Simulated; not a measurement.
## GeH/GeH (chair bilayer): band gap by G0W0 on PBEsol

Wanted: the gap of GeH/GeH (chair bilayer) with a many-body correction, and the time that it takes.

Calculated with an electronic-structure code; PBEsol, then G0W0 on it, plane waves, PAW.

**1. Starting point**

The cell holds 8 atoms: 4 Ge and 4 H. Its edges and angles: a = 3.990 Å, b = 3.990 Å, c = 42.200 Å, α = 90.0°, β = 90.0°, γ = 120.0°. Regions: layer 1 (GeH), 4 atoms (2 Ge and 2 H); layer 2 (GeH), 4 atoms (2 Ge and 2 H). Vacuum lies along c.

The structure was relaxed with PBEsol-D3(BJ). The runs that relaxed it are not among those shown. The Coulomb interaction is cut off across the vacuum.

The logs state that the PAW files were generated under PBE.

**2. Bands along the symmetry lines**

Levels along a band path and on the mesh show where this functional puts the band edges.

This step: DFT, PBEsol, plane waves, PAW; PAW set soft_1.

input.yaml reads:

```yaml
crystal:
  lattice:
    - [3.9903670635, 0.0, 0.0]
    - [-1.9951835318, 3.4557592474, 0.0]
    - [0.0, 0.0, 42.2]
  atoms:
    - { symbol: Ge, position: [0.3333333333, 0.6666666667, 0.4415440296] }
    - { symbol: Ge, position: [0.6666666667, 0.3333333333, 0.4240204101] }
    - { symbol: H, position: [0.3333333333, 0.6666666667, 0.478260385] }
    - { symbol: H, position: [0.6666666667, 0.3333333333, 0.387388856] }
    - { symbol: Ge, position: [0.0, 0.0, 0.5759795899] }
    - { symbol: Ge, position: [0.3333333333, 0.6666666667, 0.5584559704] }
    - { symbol: H, position: [0.0, 0.0, 0.612611144] }
    - { symbol: H, position: [0.3333333333, 0.6666666667, 0.521739615] }
  periodic: [true, true, false]
kpoints:
  mp_grid: { grid: [6, 6, 1] }
  band_path:
    path:
      - [0, 0, 0]
      - [0.5, 0, 0]
      - [0.3333333333333, 0.3333333333333, 0]
      - [0, 0, 0]
    npoints: 10
hamiltonian:
  xc: pbesol
  pseudopotentials: { kind: paw, paw: { folder: soft_1 }, xc_functional: pbe }
scf:
  occupations: { method: fermi_dirac, width: 0.02 }
  n_extra_bands: 6
output:
  eigenvalues: true
  write_density: true
  write_potential: true
  elf: true
  volumetric_format: npy
```

Launch:

```sh
dft run input.yaml --threads 4 --pin off --max-ram 17510MiB --backend cpu --events-out ev --progress --plain --runs-dir out
```

Numbers of over 12 decimals in the logs are rounded to 6 here.

Log:

```text
scf.n_extra_bands = 6 over 30 filled bands (N_el = 60.0): the run solves 36 bands
Engine: dft, aarch64-unknown-linux-gnu
Pseudopotentials: kind: paw
Pseudopotential: Ge, paw, valence charge 14, recommended cutoff 420 eV (normal), soft_1/Ge.paw
Pseudopotential: H, paw, valence charge 1, recommended cutoff 420 eV (normal), soft_1/H.paw
Functional definition: PBEsol
  exchange = pbesol_x
  correlation = pbesol_c
Crystal: 8 atoms, lattice volume = 581.927 Å³
Basis set: ecut = 420 eV, 11481 PW (Γ)
Bands: 36, of which v1, the nominal top of the filled ones, is band 30 counted from 1 (29 counted from 0)
Symmetry: 12 space group operations
Space group: P-3m1 (ITA 164), of the structure as read, at distance tolerance 8.3e-5 Å
k-points: 7 of 36
Non-local potential: Ge, projectors of the file, l = 0: 2, l = 1: 2, l = 2: 3, l = 3: 1
Non-local potential: H, projectors of the file, l = 0: 2, l = 1: 1
PAW form: soft (Blöchl's): semilocal exchange-correlation on the pseudo side does not see the compensation charge
PAW frozen core: Ge, regenerated for the run's functional, and the local potential with it (the file was generated under x = pbe(κ = 0.804, μ = 0.219515), c = pbe(β = 0.066725))
PAW one-centre angular grid: Ge, 590 points (default); XC on 64 Gauss nodes
PAW one-centre angular grid: H, 110 points (default); XC on 64 Gauss nodes
Initial density: superposition of atomic densities (neutral atoms: chi_scale 0, normalization atom)
Initial wavefunctions: pseudopotential atomic-orbital guess
Functional: x = pbesol(κ = 0.804, μ = 0.123457), c = pbesol(β = 0.046)
SCF iter   1: F=—  HF=-17076.546440 eV  |F-HF|=—  |Δ(HF+E_count)|=         —  Δρ=2.57e-2  dr2=3.30e0  ethr=3.10e-3  ⟨swp⟩=12.0  Hψ=1317  notcnv=0
preconditioner: auto → Resta (q_TF=auto, 1.868 Å⁻¹)  ε∞=1.6  [insulator: Δε(μ)=1.298 eV  Ē_g=9.226 eV  σ=0.020 eV  W_gap=1.00  n_scr=54 (ndim 8)  ℏωp=6.9 eV  f_vac=0.722  D(μ)=0.00/eV (n_scr^D=0)  ε∞_Penn≈1.6  vacuum switching on, ρ_ref=6.2e-3 e/Å³]
SCF iter   2: F=—  HF=-17075.749044 eV  |F-HF|=—  |Δ(HF+E_count)|=   7.97e-1  Δρ=1.12e-2  dr2=6.77e-1  ethr=3.10e-3  ⟨swp⟩=3.1  Hψ=414  notcnv=0  defer=9
SCF iter   3: F=—  HF=-17075.579167 eV  |F-HF|=—  |Δ(HF+E_count)|=   1.70e-1  Δρ=1.43e-3  dr2=2.94e-2  ethr=1.13e-3  ⟨swp⟩=3.6  Hψ=390  notcnv=0  defer=9
SCF iter   4: F=—  HF=-17075.576674 eV  |F-HF|=—  |Δ(HF+E_count)|=   2.49e-3  Δρ=7.69e-4  dr2=1.47e-2  ethr=4.90e-5  ⟨swp⟩=5.0  Hψ=461  notcnv=0  defer=9
SCF iter   5: F=—  HF=-17075.575343 eV  |F-HF|=—  |Δ(HF+E_count)|=   1.33e-3  Δρ=2.93e-4  dr2=1.04e-3  ethr=2.46e-5  ⟨swp⟩=3.0  Hψ=352  notcnv=0  defer=9
SCF iter   6: F=—  HF=-17075.575653 eV  |F-HF|=—  |Δ(HF+E_count)|=   3.10e-4  Δρ=7.24e-5  dr2=7.29e-5  ethr=1.73e-6  ⟨swp⟩=3.4  Hψ=523  notcnv=0  defer=9
SCF iter   7: F=—  HF=-17075.575725 eV  |F-HF|=—  |Δ(HF+E_count)|=   7.25e-5  Δρ=1.82e-5  dr2=2.14e-6  ethr=1.22e-7  ⟨swp⟩=2.4  Hψ=458  notcnv=0  defer=9
SCF iter   8: F=—  HF=-17075.575729 eV  |F-HF|=—  |Δ(HF+E_count)|=   3.11e-6  Δρ=4.35e-6  dr2=1.05e-7  ethr=3.56e-9  ⟨swp⟩=3.0  Hψ=483  notcnv=0  defer=9
SCF iter   9: F=-17075.575729 eV  HF=-17075.575729 eV  |F-HF|=8.74e-9  |Δ(HF+E_count)|=   2.31e-7  Δρ=1.44e-6  dr2=1.21e-8  ethr=1.67e-10  ⟨swp⟩=16.3  Hψ=1187  notcnv=0
SCF 1 converged in 9 iterations: F = -17075.575729 eV  dr2 = 1.21e-8
  greatest PAW one-centre occupation: 0.998 electrons in one spin orbital (limit 2), on the Ge atom at site 4 (counted from 0), in its partial waves of l = 2
NSCF: frozen V_eff on 31 k-points
WARN: The output density's exchange-correlation potential varies sharply where the density is thin. Do not read a vacuum level from v_tot or v_xc, or from such a field of the output density. On a cell that repeats whose density bears no net charge and no dipole along the vacuum's axis use v_es (v_loc + v_h of the components); under efield.dipole_correction with no amplitude use v_es + v_field, which holds any externa [...]
SCF converged after 9 iterations
Free energy (F): -17075.575729 eV
Harris-Foulkes:  -17075.575729 eV  (|F-HF|=8.74e-9)
Internal energy: -17075.575729 eV  (E = F + TS)
E sigma→0 (E₀):  -17075.575729 eV
Fermi energy:    -4.210974 eV
--- Per-component energies (eV) ---
  E_band       = -1345.734212
  E_kinetic    = 422.866707
  E_local      = -181184.371228  (includes V_loc(G=0)·N_el)
  E_nonlocal   = 884.157998
  E_hartree    = 90006.300351
  E_xc         = -317.106382
  E_vxc        = -303.252722  (∫ρ·V_xc dr)
  E_paw        = -7896.352952  (= ΣΔE_a)
  E_vpaw       = -1177.741185  (= ΣTr[D̂ρ^β])
  E_aug_tail   = -0.003511  (compensation charges beyond the density's cutoff)
  E_ewald      = 81005.261537
  E_core_change = 3.671751  (= ΣΔE_core)
  E_smearing   = -0.000000  (= −TS)
  E_closure    = 0.000000  (closes the sum)
  Σ components = -17075.575729   (vs F -17075.575729, Δ=0.00e0)
--- Band table (eV; the first three rows and the last of 7) ---
  k-point 0: bands = [... 26 lower, -4.8372, -4.8372, -4.8250, -4.8250, -3.6195, -3.4923, -1.2516 (-1.2516°), -0.6743, ... 2 higher]
  k-point 1: bands = [... 26 lower, -6.9358, -6.6923, -5.3885, -5.3745, -2.3538, -2.2638, -1.0532 (-1.0532°), -0.6530 (-0.6530°), ... 2 higher]
  k-point 2: bands = [... 26 lower, -7.8178, -7.0474, -6.1432, -6.1284, -2.8418, -2.6719, -0.9375, -0.7737, ... 2 higher]
  k-point 6: bands = [... 26 lower, -8.2843, -7.9416, -7.9416, -7.3971, -0.9417, -0.8365, -0.8365, -0.1149, ... 2 higher]
  ° read free of the cell's end (the report's vacuum.weakly_bound_levels)
```

Elapsed: 8 s, on 4 threads of Arm Neoverse V1, shared host; peak memory 0.96 GiB; 31 s of CPU time.

Numbers from this step:

* filled bands: 30
* gap: 1.206 eV
* valence top at: Γ
* conduction bottom at: Γ
* least direct gap: 1.206 eV
* cell height: 42.2 Å
* thickness between outer atoms: 9.504 Å
* ionisation potential (top face): 4.825 eV
* electron affinity (top face): 3.619 eV

Over mesh and path the gap is 1.206 eV, direct, at k = Γ. The program's warnings for this run: xc potential rough in thin density.

The electronic bands at the labelled points (eV, zero at the top of the highest nominally filled band):

```
  point  band 27  band 28  band 29  band 30  band 31  band 32  band 33  band 34
      Γ    -0.01    -0.01     0.00     0.00     1.21     1.33     3.57     4.15
halfway    -2.85    -2.07    -0.98    -0.96     2.22     2.37     3.93     4.39
      M    -3.11    -2.45    -1.61    -1.60     1.87     1.99     3.49     3.56
halfway    -3.15    -2.66    -2.62    -2.40     3.41     3.49     3.91     3.95
      K    -3.46    -3.12    -3.12    -2.57     3.88     3.99     3.99     4.71
halfway    -2.95    -2.24    -1.70    -1.62     3.57     3.85     3.87     4.00
      Γ    -0.01    -0.01     0.00     0.00     1.21     1.33     3.57     4.15
```

Electrostatic potential energy in the ca plane at fractional y = 0.667, with atoms of Ge and H within 0.2 Å of it. With pseudopotentials it is smooth inside the atoms' cores, unlike the true potential.

Values in eV, 6 rows by 16 columns, each cell a mean:
```
  0   0   0   0   0   0   0  -1  -5  -5  -1   0   0  -1  -3  -6
  0   0   0   0   0   0   0  -1  -4  -5  -2   0   0  -1  -4  -6
  0   0   0   0   0   0   0   0  -4 -16  -8  -2  -1  -4 -16  -8
  0   0   0   0   0   0   0   0  -8 -24 -20 -15  -7 -19 -24 -17
  0   0   0   0   0   0   0   0  -6 -25 -18 -10  -5 -14 -25 -15
  0   0   0   0   0   0   0  -1  -3 -10  -5  -1  -1  -2 -10  -6
```
Columns run along c (16.0 Å, from fractional 0.22 to 0.60 of the cell; values clipped at the 3rd and 97th percentile), rows up along a (4.0 Å). Atoms in or near the plane, at fractional coordinates: Ge at (0.44, 0.33), H at (0.48, 0.33), Ge at (0.56, 0.33), H at (0.52, 0.33).

ELF in the ca plane at fractional y = 0.667, with atoms of Ge and H within 0.2 Å of it. It is the smooth field of the valence electrons, not physical close to the nuclei.

Values in units of 1e-1, 6 rows by 16 columns, each cell a mean:
```
0.0 0.0 0.0 0.0 0.0 0.5 4.6 4.8 3.5 5.0 1.6 0.2 0.1 0.6 4.1 4.4
0.0 0.0 0.0 0.0 0.0 0.4 3.6 3.9 3.7 5.6 2.1 0.7 0.3 1.1 4.6 4.9
0.0 0.0 0.0 0.0 0.0 0.0 0.4 0.7 4.1 5.3 4.8 6.2 3.5 6.1 4.5 5.6
0.0 0.0 0.0 0.0 0.0 0.0 0.0 0.3 3.7 2.7 5.7 9.2 6.0 8.6 2.4 4.0
0.0 0.0 0.0 0.0 0.0 0.0 0.0 0.3 3.8 3.1 5.7 8.8 5.6 8.3 2.8 4.4
0.0 0.0 0.0 0.0 0.0 0.1 0.8 1.2 4.1 6.0 3.9 4.2 2.3 4.4 5.0 5.8
```
Columns run along c (16.0 Å, from fractional 0.22 to 0.60 of the cell), rows up along a (4.0 Å). Atoms in or near the plane, at fractional coordinates: Ge at (0.44, 0.33), H at (0.48, 0.33), Ge at (0.56, 0.33), H at (0.52, 0.33).

**3. The quasiparticle correction**

G0W0 replaces the xc potential by a self-energy built once from the orbitals of the start. Levels are corrected in the window of bands that the input names, at points of the mesh.

This step: G0W0 on PBEsol, plane waves, PAW; PAW set soft_1.

input.yaml, the sections that differ from step 2:

```yaml
kpoints:
  mp_grid: { grid: [6, 6, 1] }
scf:
  occupations: { method: fixed }
  convergence: { dr2_threshold: 1.0e-10 }
gw:
  n_empty_bands: 538
  ecut_chi: 55.0
  qp_bands: [v2, c2]
  qp_kpoints: band_edges
  screening: { model: contour_deformation }
# crystal, hamiltonian: as in step 2
# output: removed
```

Log:

```text
[...]
Crystal: 8 atoms, lattice volume = 581.927 Å³
Basis set: ecut = 420 eV, 11481 PW (Γ)
Bands: 38, of which v1, the nominal top of the filled ones, is band 30 counted from 1 (29 counted from 0)
Symmetry: 12 space group operations
[...]
k-points: 7 of 36
[...]
SCF iter   1: F=—  HF=-17076.543368 eV  |F-HF|=—  |Δ(HF+E_count)|=         —  Δρ=2.56e-2  dr2=3.29e0  ethr=3.10e-3  ⟨swp⟩=6.3  Hψ=1021  notcnv=0  defer=39
[...]
SCF iter  11: F=-17075.575729 eV  HF=-17075.575729 eV  |F-HF|=2.00e-10  |Δ(HF+E_count)|=  4.40e-10  Δρ=1.06e-7  dr2=4.08e-11  ethr=1.00e-12  ⟨swp⟩=19.0  Hψ=1535  notcnv=0
SCF 1 converged in 11 iterations: F = -17075.575729 eV  dr2 = 4.08e-11
[...]
NSCF: frozen V_eff on 7 k-points
G₀W₀ screening: q 1/7
[... further progress lines ...]
SCF converged after 11 iterations
Free energy (F): -17075.575729 eV
[...]
Internal energy: -17075.575729 eV  (E = F + TS)
E sigma→0 (E₀):  -17075.575729 eV
Fermi energy:    -4.825068 eV
[...]
--- Band table (eV; the first three rows and the last of 7) ---
  k-point 0: bands = [... 26 lower, -4.8372, -4.8372, -4.8251, -4.8251, -3.6195, -3.4923, -1.2516 (-1.2516°), -0.6743, ... 4 higher]
  k-point 1: bands = [... 26 lower, -6.9358, -6.6924, -5.3885, -5.3745, -2.3538, -2.2638, -1.0533 (-1.0533°), -0.6530 (-0.6530°), ... 4 higher]
  k-point 2: bands = [... 26 lower, -7.8178, -7.0474, -6.1432, -6.1285, -2.8418, -2.6719, -0.9375, -0.7737, ... 4 higher]
  k-point 6: bands = [... 26 lower, -8.2843, -7.9416, -7.9416, -7.3971, -0.9417, -0.8365, -0.8365, -0.1149, ... 4 higher]
  ° read free of the cell's end (the report's vacuum.weakly_bound_levels)
--- G₀W₀: contour deformation, 6 samples at zero and on the imaginary axis and 2 off it, 36 q-points, 538 empty bands' worth ---
  eigenvalues of the whole cell's RPA ε∞ on this k-mesh (on a slab, of 1 + 4πα/V) = 1.1803, 5.3813, 5.3813; static W/v taken at q = 0 is 0.382052
  bands read: the sum over 568 bands ends inside a degenerate multiplet in 1 slot, whose members it reads at an even weight; the widest, k=0: bands 568 to 569 (counted from 1) at 1/2 each
  gw.qp_kpoints: band_edges: 4 of 7 stored k-points solved, in 1 pass; an edge of the gap read off the rows below is read off those points alone
    valence top: of the k-points left out ik 4 came nearest to being solved in a further pass, in band 30 (counted from 1, as in the quasiparticle table): it holds the edge there only if its correction is more favourable than any solved in that band by at least 1.622 eV; those differ by 0.109 eV
    conduction bottom: of the k-points left out ik 5 came nearest to being solved in a further pass, in band 31 (counted from 1, as in the quasiparticle table): it holds the edge there only if its correction is more favourable than any solved in that band by at least 1.924 eV; those differ by 0.213 eV
    ik  band        ε_KS         Σx   Σc(E_QP)       V_xc       Z   E_QP_lin       E_QP  E_QP is
     0    29     -4.8251   -15.5065     1.0481   -14.1838  0.7197    -5.1040    -5.0997  root
     0    30     -4.8251   -15.5065     1.0481   -14.1838  0.7197    -5.1040    -5.0997  root
     0    31     -3.6195   -10.4668    -3.1040   -14.3009  0.7296    -2.8457    -2.8893  root
     0    32     -3.4923   -10.4275    -3.1412   -14.2830  0.7256    -2.7332    -2.7779  root
     1    29     -5.3885   -15.2477     1.2046   -13.7300  0.7145    -5.7073    -5.7015  root
     1    30     -5.3745   -15.2737     1.2018   -13.7608  0.7148    -5.6913    -5.6856  root
     1    31     -2.3538    -8.7605    -3.4079   -12.7793  0.7251    -1.7153    -1.7429  root
     1    32     -2.2638    -8.8631    -3.4472   -12.9285  0.7213    -1.6162    -1.6456  root
     2    29     -6.1432   -15.1957     1.5201   -13.3089  0.7067    -6.5186    -6.5100  root
     2    30     -6.1285   -15.2225     1.5171   -13.3407  0.7071    -6.5016    -6.4931  root
     2    31     -2.8418    -7.7534    -3.3457   -11.6165  0.7303    -2.3069    -2.3245  root
     2    32     -2.6719    -8.0092    -3.4010   -11.9389  0.7248    -2.1231    -2.1432  root
     3    29     -6.4359   -15.2035     1.6482   -13.1700  0.7035    -6.8307    -6.8212  root
     3    30     -6.4210   -15.2306     1.6455   -13.2018  0.7038    -6.8136    -6.8043  root
     3    31     -2.9514    -8.0926    -3.3510   -11.9766  0.7282    -2.3993    -2.4183  root
     3    32     -2.8337    -8.0627    -3.3671   -11.9439  0.7255    -2.3012    -2.3196  root
```

The job ended after 5.5 min (4 threads; peak memory 4.7 GiB; 22 min of CPU time).

Numbers from this step:

```yaml
bands_summed: 568
plane_waves_in_the_screening_matrix: 585
q_points_in_the_mesh: 36
g0w0_gap_over_the_corrected_points: 2.210 eV
k_of_the_valence_top: 0, 0, 0
k_of_the_conduction_bottom: 0, 0, 0
starting_gap_on_the_mesh: 1.206 eV
z_at_the_valence_top: 0.7197
z_at_the_conduction_bottom: 0.7296
least_direct_g0w0_gap_over_the_corrected_points: 2.210 eV
```

Over 4 of 7 irreducible mesh points the G0W0 gap is 2.210 eV, direct, at k = Γ. The PBEsol gap of this run on the mesh is 1.206 eV. The two states that bound the G0W0 gap lie that far apart at the start, so the correction of the gap is 2.210 − 1.206 = +1.004 eV.

Labels follow the order of the start: v1 is the top filled band, c1 the lowest empty one; levels that stay degenerate share a row, the window can cut a multiplet, doubted levels are not marked in this list, bands outside the window were not corrected, and the list may be a part of the corrected levels. The levels before and after the correction (eV, zero at the valence-band top of each column):

```
           conduction bottom  valence top
Kohn-Sham               1.21         0.00
     G0W0               2.21         0.00
```

```
             level  occupation  energy (eV)
Kohn-Sham  Γ v2-v1           2        0.000
Kohn-Sham     Γ c1           0        1.206
Kohn-Sham     Γ c2           0        1.333
     G0W0  Γ v2-v1           2        0.000
     G0W0     Γ c1           0        2.210
     G0W0     Γ c2           0        2.322
```

The parts of the quasiparticle energy for the two states that bound the G0W0 gap, in eV on the run's own scale (QP = start + Σx + Σc − Vxc, with Σc at the quasiparticle energy):

```
             edge  k  band   start       Σx      Σc      Vxc      Z      QP
      valence top  Γ    29  −4.825  −15.507   1.048  −14.184  0.720  −5.100
conduction bottom  Γ    31  −3.619  −10.467  −3.104  −14.301  0.730  −2.889
```

(Part 1 of 2 ends here.)

[Paths, hosts, dates, memory and timing lines, banners, echoed tables and standing remarks are left out of the program output.]

[Logs are printed without paths, hosts, clocks, repeated set-up lines and the standing remarks that a program may print on its own settings, such as how far it seeks lower states.]

[Runs of the session that timed out or met a known fault of the program may be left out.]

[Cells called generated may have been cut or substituted from an entry of the Crystallography Open Database or the Materials Project.]

[Hosts, paths, dates, database ids (printed as entryN), source tags and the programs' standing remarks are cut or masked in the printed files.]
